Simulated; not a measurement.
# Photoemission of amorphous In2O3, part 7 of 7

How wide do site differences make the core lines of amorphous In2O3? Spin–orbit coupling is left out of the bands throughout.

DFT, LDA, plane-wave PAW, scalar-relativistic; PAW set soft_1.

So far, gap on the k-mesh (eV): step 7 (valence states) 0.833.

## Step 9: Z+1 stand-in on atom 14

System of this step: In12O17F. The cell holds 30 atoms: 12 In, 17 O and 1 F. Cell: a = 7.561 Å, b = 7.561 Å, c = 7.561 Å, α = 90.0°, β = 90.0°, γ = 90.0°.

The same swap on atom 14.

input.yaml reads:

```yaml
crystal:
  lattice:
    - [7.5607904869, 0.0, 0.0]
    - [0.0, 7.5607904869, 0.0]
    - [0.0, 0.0, 7.5607904869]
  atoms:
    - { symbol: In, position: [0.8614946031, 0.974344995, 0.6261321123] }
    - { symbol: In, position: [0.583052193, 0.3292370737, 0.4015286264] }
    - { symbol: In, position: [0.3376187485, 1.0754493465, 0.6535302539] }
    - { symbol: In, position: [0.8511040872, 0.650761995, 0.2429299565] }
    - { symbol: In, position: [1.0877111479, 1.2562032947, 0.3380758333] }
    - { symbol: In, position: [0.1942538714, 0.6051331401, 0.5440357035] }
    - { symbol: In, position: [0.505723644, 0.7110424604, -0.0987863716] }
    - { symbol: In, position: [1.1491033386, 0.9649947658, 1.0551680633] }
    - { symbol: In, position: [0.4661448327, 0.8472845232, 0.3672122547] }
    - { symbol: In, position: [0.8665673455, 0.5638562097, 0.7718701631] }
    - { symbol: In, position: [0.3165212589, 0.408458112, 0.9564670339] }
    - { symbol: In, position: [0.672593437, 0.0810158086, 0.0336054215] }
    - { symbol: O, position: [0.5968503981, 0.6068631549, 0.3403358796] }
    - { symbol: F, position: [0.9322734872, 0.2378591861, 0.573327181] }
    - { symbol: O, position: [0.0932825122, 0.5349176901, 0.2959098303] }
    - { symbol: O, position: [0.5986185512, 1.0520764383, 0.4939036416] }
    - { symbol: O, position: [0.1228792778, 0.4999824418, -0.2163527979] }
    - { symbol: O, position: [0.4306966508, 0.9022420955, 0.0961892084] }
    - { symbol: O, position: [0.7871834072, 0.3572768097, 0.5970159624] }
    - { symbol: O, position: [0.7032749042, -0.1010779699, 0.8332052443] }
    - { symbol: O, position: [0.9178245041, 0.7198732, 0.5470905622] }
    - { symbol: O, position: [0.9011109797, 0.907383013, 0.1568469516] }
    - { symbol: O, position: [0.3925249518, 0.7717098878, -0.3671129658] }
    - { symbol: O, position: [0.4735892219, 1.1998811166, -0.1368013755] }
    - { symbol: O, position: [0.3255947408, 0.3369833573, 0.5024718419] }
    - { symbol: O, position: [0.7334447144, 0.5698692739, -0.0038438655] }
    - { symbol: O, position: [1.1573450642, 0.2331050775, 0.0827299487] }
    - { symbol: O, position: [0.1080312542, 0.9815926791, 0.7838041755] }
    - { symbol: O, position: [0.2122448231, 0.9978249409, 0.3962748657] }
    - { symbol: O, position: [0.7639706305, 1.2612027021, 0.2109208288] }
kpoints:
  mp_grid: { grid: [2, 2, 2] }
scf:
  occupations: { method: fermi_dirac, width: 0.03 }
  n_extra_bands: 25
hamiltonian:
  xc: lda
  pseudopotentials: { kind: paw, paw: { folder: soft_1 }, xc_functional: pbe }
output:
  forces: true
  stress: true
```

Command:

```bash
dft run input.yaml --threads 8 --pin off --max-ram 23552MiB --backend cpu --events-out ev --progress --plain --runs-dir out
```

Numbers of over 12 decimals in the logs are rounded to 6 here.

The log of the run:

```text
[...]
Crystal: 30 atoms, lattice volume = 432.217 Å³
Basis set: ecut = 420 eV, 8385 PW (Γ)
Bands: 158, of which v1, the nominal top of the filled ones, is band 133 counted from 1 (132 counted from 0)
Symmetry: 1 space group operations
[...]
k-points: 8
[...]
atom  27  O     -0.02556414    -0.02404090    -0.01764837
  atom  28  O     -0.26452342     0.18252526    -0.23434538
  atom  29  O     -0.04048809     0.06673970     0.02092446
  atom  30  O      0.22719964     0.01068250     0.23336851
  max |Σ_I F_I| component: 1.57e-4 eV/Å
--- Stress (GPa, compression-positive) ---
       -3.082239      -0.816825      -5.389531
       -0.816827       1.377893       1.320841
       -5.389533       1.320843      -0.243907
  P = ⅓ Tr σ = -0.6494 GPa (-6.494 kbar)
[key lines of the parts left out:]
SCF converged after 19 iterations
Free energy (F): -75709.299937 eV
Fermi energy:    8.916099 eV
```

The job ended after 5.9 s (8 threads of INTEL XEON PLATINUM 8581C at 2.10GHz (Emerald Rapids), shared host; peak memory 2.5 GiB).

This step gave:

```yaml
free_energy: -75709.2999 eV
energy_at_zero_smearing: -75709.2845 eV
smearing_term_ts: 0.03082 eV
fermi_energy: 8.916 eV
pressure: -0.6494 GPa
```

The run ends at a pressure of -0.65 GPa, with forces up to 7.8 eV/Å.

## Step 10: Z+1 stand-in on atom 15

System of this step: In12O17F. The cell holds 30 atoms: 12 In, 17 O and 1 F. Its edges and angles: a = 7.561 Å, b = 7.561 Å, c = 7.561 Å, α = 90.0°, β = 90.0°, γ = 90.0°.

The same swap on atom 15.

Edit input.yaml of step 9 so:

```diff
@@ -19,4 +19,4 @@
     - { symbol: O, position: [0.5968503981, 0.6068631549, 0.3403358796] }
-    - { symbol: F, position: [0.9322734872, 0.2378591861, 0.573327181] }
-    - { symbol: O, position: [0.0932825122, 0.5349176901, 0.2959098303] }
+    - { symbol: O, position: [0.9322734872, 0.2378591861, 0.573327181] }
+    - { symbol: F, position: [0.0932825122, 0.5349176901, 0.2959098303] }
     - { symbol: O, position: [0.5986185512, 1.0520764383, 0.4939036416] }
```

The log of the run:

```text
[...]
Crystal: 30 atoms, lattice volume = 432.217 Å³
Basis set: ecut = 420 eV, 8385 PW (Γ)
Bands: 158, of which v1, the nominal top of the filled ones, is band 133 counted from 1 (132 counted from 0)
Symmetry: 1 space group operations
[...]
k-points: 8
[...]
atom  27  O     -0.19760179     0.47062691     0.42186378
  atom  28  O     -0.06094230     0.02682072    -0.08535641
  atom  29  O     -0.07352386     0.03029387     0.01675288
  atom  30  O      0.35696116     0.22199207     0.16517993
  max |Σ_I F_I| component: 3.20e-5 eV/Å
--- Stress (GPa, compression-positive) ---
       -4.117697       1.093692      -3.478612
        1.093692       0.180186       0.648286
       -3.478613       0.648286       0.222443
  P = ⅓ Tr σ = -1.2384 GPa (-12.384 kbar)
[key lines of the parts left out:]
SCF converged after 15 iterations
Free energy (F): -75711.227689 eV
Fermi energy:    9.255028 eV
```

Wall time 4.7 s (8 threads); peak memory 2.4 GiB.

This step gave:

- free energy: -75711.2277 eV
- energy at zero smearing: -75711.2274 eV
- smearing term TS: 6.66e-4 eV
- Fermi energy: 9.255 eV
- pressure: -1.238 GPa

The run ends at a pressure of -1.24 GPa, with forces up to 2.2 eV/Å.

## Step 11: Shifts from the Z+1 runs

An atom with a screened core hole acts like the next element, so the difference of two such total energies is the shift between the two sites; positive is more bound. Shifts count from the last listed atom of each element.

```csv
atom,region,replaced by,shell meant,free energy (eV),shift (eV)
O13,-,F,1s,-75711.318,-0.09
O14,-,F,1s,-75709.300,+1.93
O15,-,F,1s,-75711.228,+0.00
```

The stand-in's nearest image is 7.6 Å away. The method gives no absolute levels and the same shift for every shell of an atom.

## Step 12: What came out

```json
{
 "strongest listed peak within 13 eV of the zero, at 21.2 eV": "1.5 eV binding, mostly O 2p",
 "spread of the O level over the listed sites": "2.02 eV"
}
```

**Reading.** Over the listed sites the core levels spread as follows: O 2.02 eV. Among the sites run, the most bound O 1s level is that of O14, bonded to 2 In and 1 O; the least bound, 2.02 eV shallower, that of O13, bonded to 3 In. That is the order that electronegative neighbours give as a rule, though screening of the hole enters too. At 21.2 eV the valence spectrum has its highest listed peaks within 10.8 eV at 1.5 eV (O 2p), 2.7 eV (O 2p) and 5.7 eV (O 2p). The shell named is the one with most of the intensity, cross sections included, not always the one with most states there. Semilocal functionals put filled localised shells such as In 4d too near the top of the filled states. The spectra rest on a 2×2×2 mesh, so closely spaced maxima can be ripples of the mesh. Spin–orbit coupling is left out, which matters for the heavy atoms here. The dynamics last under a picosecond in a cell of a few dozen atoms, so the model holds more coordination defects than a real glass, and only a few sites got holes. The relaxed model holds 1 O–O bond under 1.6 Å, peroxide defects that a slower quench would remove.

[Logs are printed without paths, hosts, clocks, repeated set-up lines and the standing remarks that a program may print on its own settings, such as how far it seeks lower states.]

[Hosts, paths, dates, database ids (printed as entryN), source tags and the programs' standing remarks are cut or masked in the printed files.]

[Maps of the electrostatic potential energy from the program leave out the sawtooth potential of an applied field or a dipole correction, so their vacuum need not be flat; work functions include it.]
